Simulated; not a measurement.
# Charge state −1 of V_Ga-O_N in GaN (F-43m)

How does the lattice of GaN (F-43m) respond to V_Ga-O_N at charge −1, and which states lie at the filling edge? The model is a cell of 54 host atoms with 1 site emptied and O put on another atom's site.

Main program and level: unnamed code; plane-wave PAW DFT, r2SCAN; relaxation and single points of a defect supercell at fixed charge in a uniform background.

## 1. The starting structure

The cell holds 53 atoms: 26 Ga, 26 N and 1 O. Its edges and angles: a = 9.542 Å, b = 9.542 Å, c = 9.542 Å, α = 60.0°, β = 60.0°, γ = 60.0°. It derives from GaN (space group F-43m). Nearest the centre at fractional (0.375, 0.542, 0.708): O30 at 0.97 Å, Ga46 at 2.45 Å, N34 at 2.45 Å, Ga29 at 2.45 Å, Ga25 at 2.45 Å, N18 at 2.45 Å, N35 at 2.45 Å, N28 at 3.33 Å. The cell carries charge −1.

Structure file:

```xyz
53
Lattice="0.0000 6.7473 6.7473 6.7473 0.0000 6.7473 6.7473 6.7473 0.0000" Properties=species:S:1:pos:R:3 pbc="T T T"
Ga    0.0000    0.0000    0.0000
N     1.1245    1.1245    1.1245
Ga    2.2491    2.2491    0.0000
N     3.3736    3.3736    1.1245
Ga    4.4982    4.4982    0.0000
N     5.6227    5.6227    1.1245
Ga    2.2491    0.0000    2.2491
N     3.3736    1.1245    3.3736
Ga    4.4982    2.2491    2.2491
N     5.6227    3.3736    3.3736
Ga    6.7473    4.4982    2.2491
N     7.8718    5.6227    3.3736
Ga    4.4982    0.0000    4.4982
N     5.6227    1.1245    5.6227
Ga    6.7473    2.2491    4.4982
N     7.8718    3.3736    5.6227
Ga    8.9964    4.4982    4.4982
N    10.1209    5.6227    5.6227
Ga    0.0000    2.2491    2.2491
N     1.1245    3.3736    3.3736
Ga    2.2491    4.4982    2.2491
N     3.3736    5.6227    3.3736
Ga    4.4982    6.7473    2.2491
N     5.6227    7.8718    3.3736
Ga    2.2491    2.2491    4.4982
N     3.3736    3.3736    5.6227
Ga    4.4982    4.4982    4.4982
N     5.6227    5.6227    5.6227
Ga    6.7473    6.7473    4.4982
O     7.8718    7.8718    5.6227
Ga    4.4982    2.2491    6.7473
N     5.6227    3.3736    7.8718
Ga    6.7473    4.4982    6.7473
N     7.8718    5.6227    7.8718
N    10.1209    7.8718    7.8718
Ga    0.0000    4.4982    4.4982
N     1.1245    5.6227    5.6227
Ga    2.2491    6.7473    4.4982
N     3.3736    7.8718    5.6227
Ga    4.4982    8.9964    4.4982
N     5.6227   10.1209    5.6227
Ga    2.2491    4.4982    6.7473
N     3.3736    5.6227    7.8718
Ga    4.4982    6.7473    6.7473
N     5.6227    7.8718    7.8718
Ga    6.7473    8.9964    6.7473
N     7.8718   10.1209    7.8718
Ga    4.4982    4.4982    8.9964
N     5.6227    5.6227   10.1209
Ga    6.7473    6.7473    8.9964
N     7.8718    7.8718   10.1209
Ga    8.9964    8.9964    8.9964
N    10.1209   10.1209   10.1209
```

The host's dielectric constants go in as inputs: 6.00 for the electrons alone, 10.56 with the ions, computed on the host (DFPT, PBEsol, on the r2SCAN cell), and a cell off the functional's own equilibrium shifts the ionic part.

The cell's shortest repeat is 9.5 Å.

The run is spin-polarised, with the moment locked to 1 μB.

## 2. Relaxation, r2SCAN

Each atom starts 0.05 Å or so off its site in a random direction: a symmetric start keeps its symmetry, and would miss off-centre moves and Jahn–Teller distortions. Forces are taken on a 2×2×2 shifted mesh. The cell holds 1 electron more than the neutral one, with a uniform background that keeps it neutral on the whole. The electron count is odd, so at least one spin is unpaired; this run locks the moment at 1 μB.

qm1_M1.relax/input.yaml

```yaml
crystal:
  lattice:
    - [0.0, 6.74729083, 6.74729083]
    - [6.74729083, 0.0, 6.74729083]
    - [6.74729083, 6.74729083, 0.0]
  atoms:
    - { symbol: Ga, position: [0.0, 0.0, 0.0] }
    - { symbol: "N", position: [0.08333333, 0.08333333, 0.08333333] }
    - { symbol: Ga, position: [0.0, 0.0, 0.33333333] }
    - { symbol: "N", position: [0.08333333, 0.08333333, 0.41666667] }
    - { symbol: Ga, position: [0.0, 0.0, 0.66666667] }
    - { symbol: "N", position: [0.08333333, 0.08333333, 0.75] }
    - { symbol: Ga, position: [0.0, 0.33333333, 0.0] }
    - { symbol: "N", position: [0.08333333, 0.41666667, 0.08333333] }
    - { symbol: Ga, position: [0.0, 0.33333333, 0.33333333] }
    - { symbol: "N", position: [0.08333333, 0.41666667, 0.41666667] }
    - { symbol: Ga, position: [0.0, 0.33333333, 0.66666667] }
    - { symbol: "N", position: [0.08333333, 0.41666667, 0.75] }
    - { symbol: Ga, position: [0.0, 0.66666667, 0.0] }
    - { symbol: "N", position: [0.08333333, 0.75, 0.08333333] }
    - { symbol: Ga, position: [0.0, 0.66666667, 0.33333333] }
    - { symbol: "N", position: [0.08333333, 0.75, 0.41666667] }
    - { symbol: Ga, position: [0.0, 0.66666667, 0.66666667] }
    - { symbol: "N", position: [0.08333333, 0.75, 0.75] }
    - { symbol: Ga, position: [0.33333333, 0.0, 0.0] }
    - { symbol: "N", position: [0.41666667, 0.08333333, 0.08333333] }
    - { symbol: Ga, position: [0.33333333, 0.0, 0.33333333] }
    - { symbol: "N", position: [0.41666667, 0.08333333, 0.41666667] }
    - { symbol: Ga, position: [0.33333333, 0.0, 0.66666667] }
    - { symbol: "N", position: [0.41666667, 0.08333333, 0.75] }
    - { symbol: Ga, position: [0.33333333, 0.33333333, 0.0] }
    - { symbol: "N", position: [0.41666667, 0.41666667, 0.08333333] }
    - { symbol: Ga, position: [0.33333333, 0.33333333, 0.33333333] }
    - { symbol: "N", position: [0.41666667, 0.41666667, 0.41666667] }
    - { symbol: Ga, position: [0.33333333, 0.33333333, 0.66666667] }
    - { symbol: O, position: [0.41666667, 0.41666667, 0.75] }
    - { symbol: Ga, position: [0.33333333, 0.66666667, 0.0] }
    - { symbol: "N", position: [0.41666667, 0.75, 0.08333333] }
    - { symbol: Ga, position: [0.33333333, 0.66666667, 0.33333333] }
    - { symbol: "N", position: [0.41666667, 0.75, 0.41666667] }
    - { symbol: "N", position: [0.41666667, 0.75, 0.75] }
    - { symbol: Ga, position: [0.66666667, 0.0, 0.0] }
    - { symbol: "N", position: [0.75, 0.08333333, 0.08333333] }
    - { symbol: Ga, position: [0.66666667, 0.0, 0.33333333] }
    - { symbol: "N", position: [0.75, 0.08333333, 0.41666667] }
    - { symbol: Ga, position: [0.66666667, 0.0, 0.66666667] }
    - { symbol: "N", position: [0.75, 0.08333333, 0.75] }
    - { symbol: Ga, position: [0.66666667, 0.33333333, 0.0] }
    - { symbol: "N", position: [0.75, 0.41666667, 0.08333333] }
    - { symbol: Ga, position: [0.66666667, 0.33333333, 0.33333333] }
    - { symbol: "N", position: [0.75, 0.41666667, 0.41666667] }
    - { symbol: Ga, position: [0.66666667, 0.33333333, 0.66666667] }
    - { symbol: "N", position: [0.75, 0.41666667, 0.75] }
    - { symbol: Ga, position: [0.66666667, 0.66666667, 0.0] }
    - { symbol: "N", position: [0.75, 0.75, 0.08333333] }
    - { symbol: Ga, position: [0.66666667, 0.66666667, 0.33333333] }
    - { symbol: "N", position: [0.75, 0.75, 0.41666667] }
    - { symbol: Ga, position: [0.66666667, 0.66666667, 0.66666667] }
    - { symbol: "N", position: [0.75, 0.75, 0.75] }
  host:
    repeats: [3, 3, 3]
    atoms:
      - { symbol: Ga, position: [0.0, 0.0, 0.0] }
      - { symbol: "N", position: [0.25, 0.25, 0.25] }
total_charge: -1
basis:
  ecutwfc: 500
  xc_grid: 2
hamiltonian:
  xc: r2scan
  pseudopotentials: { kind: paw, paw: { folder: soft_1 } }
kpoints:
  mp_grid: { grid: [2, 2, 2], shift: [0.5, 0.5, 0.5] }
magnetization:
  spin_polarized: true
  initial_magnetization: 1
  spin_locking: { lock_magnetization: hard }
scf:
  occupations: { method: fixed }
  max_iter: 100
output:
  forces: true
  charged_corrections:
    epsilon: 6.0
    static_epsilon: 10.56
    defect_position: [0.375, 0.541667, 0.708333]
relax:
  f_tol: 0.02
  max_steps: 80
  random_displacement: { amplitude: 0.05, seed: 7079 }
checkpoint:
  write: "../qm1_M1.relax.run"
  compress: false
  write_wavefunctions: true
  write_every: 100000
```

Launch:

```
$ dft run input.yaml --threads 4 --pin off --max-ram 15073MiB --backend cpu --events-out ev --progress --plain --runs-dir out
```

Numbers of over 12 decimals in the logs are rounded to 6 here.

Output:

```text
[... repeated set-up lines and file paths are left out, and long positions are rounded to six places ...]
Warning: This run holds its total moment fixed (magnetization.spin_locking.lock_magnetization: hard) and mixes its density by anderson or broyden (scf.mixing.algorithm, typed or taken by auto). [...]
Engine: dft, aarch64-unknown-linux-gnu
Pseudopotentials: kind: paw
Pseudopotential: Ga, paw, valence charge 13, recommended cutoff 500 eV (meta_gga), soft_1/Ga.paw
Pseudopotential: N, paw, valence charge 5, recommended cutoff 500 eV (meta_gga), soft_1/N.paw
Pseudopotential: O, paw, valence charge 6, recommended cutoff 500 eV (meta_gga), soft_1/O.paw
Functional definition: r2SCAN
  parameter k0 = 0.174
  parameter k1 = 0.065
  parameter a1 = 4.9479
  exchange = r2scan_x(k0 = k0, k1 = k1, a1 = a1)
  correlation = r2scan_c
Crystal: 53 atoms, lattice volume = 614.353 Å³
Basis set: ecut = 500 eV, 15593 PW (Γ), exchange–correlation on 144×144×144 points (8 copies of the dense FFT grid, shifted against one another)
Bands: 291, of which v1, the nominal top of the filled ones, is band 238 counted from 1 (237 counted from 0)
Symmetry: 1 space group operations
k-points: 4 of 8 (time reversal used)
Non-local potential: Ga, projectors of the file, l = 0: 2, l = 1: 2, l = 2: 3, l = 3: 1
Non-local potential: N, projectors of the file, l = 0: 2, l = 1: 2, l = 2: 1
Non-local potential: O, projectors of the file, l = 0: 2, l = 1: 2, l = 2: 1
PAW form: soft (Blöchl's): semilocal exchange-correlation on the pseudo side does not see the compensation charge
PAW frozen core: Ga, regenerated for the run's functional (the file was generated under x = pbe(κ = 0.804, μ = 0.219515), c = pbe(β = 0.066725))
PAW frozen core: N, regenerated for the run's functional (the file was generated under x = pbe(κ = 0.804, μ = 0.219515), c = pbe(β = 0.066725))
PAW frozen core: O, regenerated for the run's functional (the file was generated under x = pbe(κ = 0.804, μ = 0.219515), c = pbe(β = 0.066725))
PAW one-centre angular grid: Ga, 590 points (default); XC on 160 Gauss nodes
PAW one-centre angular grid: N, 302 points (default); XC on 160 Gauss nodes
PAW one-centre angular grid: O, 302 points (default); XC on 160 Gauss nodes
Initial density: superposition of atomic densities (chi_scale 0.1, normalization cell, long waves kept (reshape's long-wave potential 0.37 eV rms))
Starting moments: Σ|m| = 1 μB on 53 of 53 sites
Initial wavefunctions: pseudopotential atomic-orbital guess
Functional: x = r2scan, c = r2scan; τ floored in thin density (d = 2e-4 eV/Å³)
SCF iter   1: F=—  HF=-109150.320056 eV  |F-HF|=—  |Δ(HF+E_count)|=         —  Δρ=6.16e-2 (↑5.52e-2 ↓6.16e-2)  dr2=8.15e1  dr2_τ=1.99e0  dr2_m=4.52e-1  M=1.000 μB ∫|m|=1.076 μB  β_m=1.20  ethr=3.10e-3  ⟨swp⟩=4.0  Hψ=6170  notcnv=0  defer=407
preconditioner: auto → Resta (q_TF=auto, 2.614 Å⁻¹)  ε∞=4.5  [insulator: Δε(μ)=0.065 eV  Ē_g=17.550 eV  n_scr=168 (ndim 8)  ℏωp=32.7 eV  f_vac=0.001  ε∞_Penn≈4.5]
spin=Collinear: Resta preconditioning applied to the charge; magnetization (m = ρ↑ − ρ↓) channel mixes plain (no charge-response kernel on spin).
SCF iter   2: F=—  HF=-109138.796941 eV  |F-HF|=—  |Δ(HF+E_count)|=    1.15e1  Δρ=3.77e-2 (↑3.55e-2 ↓3.77e-2)  dr2=2.30e1  dr2_τ=2.29e-1  dr2_m=6.19e-1  M=1.000 μB ∫|m|=1.224 μB  β_m=1.20  ethr=3.10e-3  ⟨swp⟩=2.5  Hψ=4495  notcnv=0  defer=402  κ⁻¹=1.0e0(r=1)
SCF iter   3: F=—  HF=-109137.784444 eV  |F-HF|=—  |Δ(HF+E_count)|=    1.01e0  Δρ=2.20e-2 (↑2.19e-2 ↓2.20e-2)  dr2=7.86e0  dr2_τ=4.10e-2  dr2_m=7.92e-2  M=1.000 μB ∫|m|=1.271 μB  β_m=1.20  ethr=3.10e-3  ⟨swp⟩=2.5  Hψ=3951  notcnv=0  defer=401  κ⁻¹=1.5e-1(r=2)
SCF iter   4: F=—  HF=-109137.738631 eV  |F-HF|=—  |Δ(HF+E_count)|=   4.58e-2  Δρ=1.14e-2 (↑1.14e-2 ↓1.13e-2)  dr2=1.76e0  dr2_τ=2.40e-2  dr2_m=2.57e-2  M=1.000 μB ∫|m|=1.263 μB  β_m=1.20  ethr=1.66e-3  ⟨swp⟩=2.1  Hψ=3647  notcnv=0  defer=408  κ⁻¹=2.9e-2(r=3)
SCF iter   5: F=—  HF=-109137.850397 eV  |F-HF|=—  |Δ(HF+E_count)|=   1.12e-1  Δρ=8.29e-3 (↑6.15e-3 ↓8.29e-3)  dr2=9.31e-1  dr2_τ=9.06e-3  dr2_m=3.39e-2  M=1.000 μB ∫|m|=1.260 μB  β_m=1.20  ethr=3.70e-4  ⟨swp⟩=2.5  Hψ=3742  notcnv=0  defer=412  κ⁻¹=6.3e-3(r=4)
SCF iter   6: F=—  HF=-109137.842801 eV  |F-HF|=—  |Δ(HF+E_count)|=   7.60e-3  Δρ=5.67e-3 (↑4.44e-3 ↓5.67e-3)  dr2=5.63e-1  dr2_τ=3.73e-3  dr2_m=9.55e-3  M=1.000 μB ∫|m|=1.275 μB  β_m=1.20  ethr=1.96e-4  ⟨swp⟩=2.2  Hψ=3664  notcnv=0  defer=412  κ⁻¹=2.1e-3(r=5)
SCF iter   7: F=—  HF=-109137.815971 eV  |F-HF|=—  |Δ(HF+E_count)|=   2.68e-2  Δρ=4.40e-3 (↑2.50e-3 ↓4.40e-3)  dr2=1.92e-1  dr2_τ=4.69e-3  dr2_m=2.86e-2  M=1.000 μB ∫|m|=1.286 μB  β_m=1.20  ethr=1.18e-4  ⟨swp⟩=2.8  Hψ=3964  notcnv=0  defer=412  κ⁻¹=7.2e-4(r=6)
SCF iter   8: F=—  HF=-109137.838112 eV  |F-HF|=—  |Δ(HF+E_count)|=   2.21e-2  Δρ=2.65e-3 (↑1.45e-3 ↓2.65e-3)  dr2=7.77e-2  dr2_τ=1.25e-3  dr2_m=8.06e-3  M=1.000 μB ∫|m|=1.271 μB  β_m=1.20  ethr=4.04e-5  ⟨swp⟩=2.4  Hψ=3967  notcnv=0  defer=412  κ⁻¹=3.8e-4(r=7)
SCF iter   9: F=—  HF=-109137.845670 eV  |F-HF|=—  |Δ(HF+E_count)|=   7.56e-3  Δρ=1.06e-3 (↑1.01e-3 ↓1.06e-3)  dr2=1.27e-2  dr2_τ=1.73e-4  dr2_m=4.78e-4  M=1.000 μB ∫|m|=1.263 μB  β_m=1.20  ethr=1.64e-5  ⟨swp⟩=3.0  Hψ=3676  notcnv=0  defer=412  κ⁻¹=1.5e-4(r=8)
[...]
relax step   9: F+E_penalty+E_count = -109140.11086487 eV  Δ(F+E_penalty+E_count) = -1.394e-4 eV  max|allowed force component| = 9.794e-3 eV/Å  Δτ_max = 0.0029 Å  (12 SCF iters, accepted)
NSCF: frozen V_eff on 4 k-points
the band table was solved once a step of the walk had ended and its energy, with any forces and stress, was formed, with the checks that follow a solve (9200 applications of the Hamiltonian). They found nothing against the state; [...]
iter 1 solved again at ethr=1.00e-12 eV; its pass at ethr=3.10e-3 eV (dr2=1.18e-9 eV) is discarded
SCF iter   1: F=—  HF=-109140.110865 eV  |F-HF|=—  |Δ(HF+E_count)|=         —  Δρ=3.11e-7 (↑1.83e-7 ↓3.11e-7)  dr2=1.18e-9  dr2_τ=1.60e-11  dr2_m=8.77e-11  M=1.000 μB ∫|m|=1.244 μB  β_m=1.20  ethr=1.00e-12  ⟨swp⟩=2.0  Hψ=8342  notcnv=0
SCF iter   2: F=-109140.110865 eV  HF=-109140.110865 eV  |F-HF|=1.31e-10  |Δ(HF+E_count)|=  5.38e-10  Δρ=2.64e-7 (↑1.57e-7 ↓2.64e-7)  dr2=1.27e-9  dr2_τ=6.12e-12  dr2_m=3.58e-11  M=1.000 μB ∫|m|=1.244 μB  ethr=1.00e-12  ⟨swp⟩=2.0  Hψ=4068  notcnv=0
SCF 10 converged in 2 iterations: F = -109140.110865 eV  dr2 = 1.27e-9
NSCF: frozen V_eff on 4 k-points
the band table was solved once a step of the walk had ended and its energy, with any forces and stress, was formed, with the checks that follow a solve (7088 applications of the Hamiltonian). They found nothing against the state; [...]
SCF converged after 2 iterations
Stability not checked: this state was not tested for a lower state beside it, because the mixer in use, unlike msr1, does not test its closes by its own steps (another_mixer; see scf.mixing.algorithm and scf.lower_state_search)
Magnetization: 1.0000 μB (238.0000 up, 237.0000 down)
Absolute magnetization: 1.2449 μB (∫|ρ↑−ρ↓|, with the PAW one-centre terms)
Spin contamination: 0.0103 ħ² per cell (⟨S²⟩ above its minimum at these occupations)
Per-site moments (μB) at R_I (Å): [(4.129147150612056e-5, 0.801978), (0.00010553, 0.803542), (4.952645250392728e-5, 0.802049), [... 50 left out ...]
Free energy (F): -109140.110865 eV
Harris-Foulkes:  -109140.110865 eV  (|F-HF|=1.31e-10)
Internal energy: -109140.110865 eV  (E = F + TS)
E sigma→0 (E₀):  -109140.110865 eV
Fermi energy:    9.860614 (↑ 9.254182, ↓ 9.860614) eV
--- Per-component energies (eV) ---
  E_band       = -604.737581
  E_kinetic    = 6430.166999
  E_local      = -38719.787991  (includes V_loc(G=0)·N_el)
  E_nonlocal   = -1324.112148
  E_hartree    = 24178.285031
  E_xc         = -3089.991465
  E_vxc        = -3753.490230  (∫ρ·V_xc dr)
  E_paw        = -55842.398732  (= ΣΔE_a)
  E_vpaw       = -11800.631581  (= ΣTr[D̂ρ^β])
  E_aug_tail   = 0.000751  (compensation charges beyond the density's cutoff)
  E_vtau       = 206.546665  (kinetic-family band-sum trace: ∫τ·v_τ [+ j·A + Jᵃ·Aᵃ] dr)
  E_ewald      = -40754.492984
  E_core_change = -17.780325  (= ΣΔE_core)
  E_smearing   = -0.000000  (= −TS)
  E_closure    = 0.000000  (closes the sum)
  E_deformation_potential = -17.577665  (in the stress; not in F)
  Σ components = -109140.110865   (vs F -109140.110865, Δ=0.00e0)
--- Forces (eV/Å), atoms counted from 1 ---
  atom   1  Ga    -0.00199446     0.00107011     0.00056494
  atom   2  N      0.00015194    -0.00022856     0.00040302
  [... 9 atoms left out ...]
  atom  12  N      0.00217789     0.00039777     0.00273831
  [... 5 atoms left out ...]
  atom  18  N      0.00170474    -0.00498065    -0.00095643
  [... 6 atoms left out ...]
  atom  25  Ga    -0.00426491     0.00109604     0.00302655
  [... 2 atoms left out ...]
  atom  28  N     -0.00251982     0.00195088    -0.00261524
  atom  29  Ga     0.00079714     0.00367046     0.00416233
  atom  30  O      0.00078629     0.00177768    -0.00179301
  [... 2 atoms left out ...]
  atom  33  Ga     0.00116673     0.00196680     0.00836574
  atom  34  N      0.00180585    -0.00050228     0.00297176
  atom  35  N      0.00067829     0.00216169     0.00067010
  [... 10 atoms left out ...]
  atom  46  Ga     0.00517074    -0.00436885    -0.00237672
  [... 7 atoms left out ...]
  max |Σ_I F_I| component: 2.57e-3 eV/Å
--- Charged-cell corrections in eV (Makov–Payne, q = -1.000 e, ε = 10.560) ---
  F (periodic)     = -109140.110865  (uncorrected; the corrections below are reported, never added to it)
  E_corr1          = +0.231646  (monopole, q²α_M/2εL)
  F Makov-Payne    = -109139.879219  (F + E_corr1; no measured alignment; for a localised charge, not one spread in a band: unchecked)
  no potential alignment in this run, which stands beside a crystal: run the host's input off dft write-host-input, and read the two finished runs by dft place-levels (neither reads a slab, a wire or a sheet, whose cell leaves a vacuum)
--- Band table (eV; the first three rows and the last of 8) ---
  k-point 0 ↑: bands = ["-10.5832", "-7.7018", "-7.2605", "-7.1070", [... 283 left out ...] "18.3158", "18.4978", "18.6263", "19.5037"]
  k-point 1 ↑: bands = ["-10.5828", "-7.5434", "-7.3721", "-7.2452", [... 283 left out ...] "18.1136", "18.1747", "18.7175", "18.9400"]
  [... further k-points left out ...]
--- Relaxed structure (9 steps of the walk, 8 accepted, 0 SCFs on fresh bases) ---
  F+E_penalty+E_count = -109140.11086487 eV   max|allowed force component| = 9.794e-3 eV/Å
  atoms:
    - { symbol: Ga, position: [0.001037, -0.000853, -0.000360] }
    - { symbol: N, position: [0.083798, 0.083042, 0.083676] }
    [... 9 atoms left out ...]
    - { symbol: N, position: [0.084727, 0.416631, 0.750275] }
    [... 5 atoms left out ...]
    - { symbol: N, position: [0.066400, 0.755997, 0.755618] }
    [... 6 atoms left out ...]
    - { symbol: Ga, position: [0.333271, 0.331991, 0.002561] }
    [... 2 atoms left out ...]
    - { symbol: N, position: [0.416887, 0.416641, 0.418111] }
    - { symbol: Ga, position: [0.333097, 0.331693, 0.666518] }
    - { symbol: O, position: [0.426002, 0.389453, 0.759253] }
    [... 2 atoms left out ...]
    - { symbol: Ga, position: [0.333330, 0.667998, 0.336256] }
    - { symbol: N, position: [0.422574, 0.756213, 0.399000] }
    - { symbol: N, position: [0.422086, 0.755363, 0.755375] }
    [... 10 atoms left out ...]
    - { symbol: Ga, position: [0.669340, 0.331851, 0.666669] }
    [... 7 atoms left out ...]
```

Wall time 24 min (4 threads of Arm Neoverse V2, shared host); peak memory 6 GiB; 1.6 h of CPU time.

Step by step:

| step | energy less that of the first step (eV) | largest force component (eV/Å) |
| --- | --- | --- |
| 1 | 0.0000 | 2.0691 |
| 2 | -1.7304 | 1.1246 |
| 3 | -2.2353 | 0.2372 |
| 4 | -2.2346 | 0.3336 |
| 5 | -2.2531 | 0.1303 |
| 6 | -2.2553 | 0.1122 |
| 7 | -2.2572 | 0.0194 |
| 8 | -2.2572 | 0.0204 |
| 9 | -2.2573 | 0.0098 |

Relaxation step 4 was tried and not accepted.

The atoms that moved most (Å, from the sites as typed, ahead of the random displacement, the mean shift of all atoms taken out):

| atom | dx | dy | dz | length |
| --- | --- | --- | --- | --- |
| O30 | -0.121 | 0.120 | -0.120 | 0.208 |
| N34 | -0.077 | -0.085 | 0.082 | 0.141 |
| N18 | 0.079 | -0.082 | -0.073 | 0.135 |
| N35 | 0.073 | 0.067 | 0.073 | 0.123 |
| Ga31 | -0.023 | -0.036 | 0.017 | 0.046 |
| Ga52 | 0.018 | -0.035 | -0.023 | 0.045 |
| Ga13 | -0.020 | -0.009 | 0.036 | 0.042 |
| Ga23 | -0.027 | 0.010 | -0.027 | 0.039 |

The largest force component ends at 0.0098 eV/Å, within the tolerance of 0.02 eV/Å. The energy fell by 2.26 eV, counted from the randomly displaced start.

The atoms nearest to the centre after the run:

| atom | distance (Å) |
| --- | --- |
| O30 | 1.186 |
| Ga29 | 2.469 |
| Ga25 | 2.471 |
| Ga46 | 2.472 |
| N35 | 2.568 |
| N18 | 2.575 |
| N34 | 2.580 |
| Ga13 | 3.292 |
| Ga31 | 3.294 |
| Ga50 | 3.294 |
| Ga52 | 3.295 |
| Ga17 | 3.296 |
| Ga33 | 3.297 |
| N28 | 3.312 |
| N12 | 3.313 |
| N45 | 3.316 |

(Part 1 of 2 ends here.)

[Logs are printed without paths, hosts, clocks, repeated set-up lines and the standing remarks that a program may print on its own settings, such as how far it seeks lower states.]

[Hosts, paths, dates, database ids (printed as entryN), source tags and the programs' standing remarks are cut or masked in the printed files.]

[A defect's name tells the site on which it was built; relaxed atoms can leave that site.]

[For some hosts the program warned that the k-mesh of the response run may be too coarse for force constants and the static dielectric constant; such warnings are not shown here.]
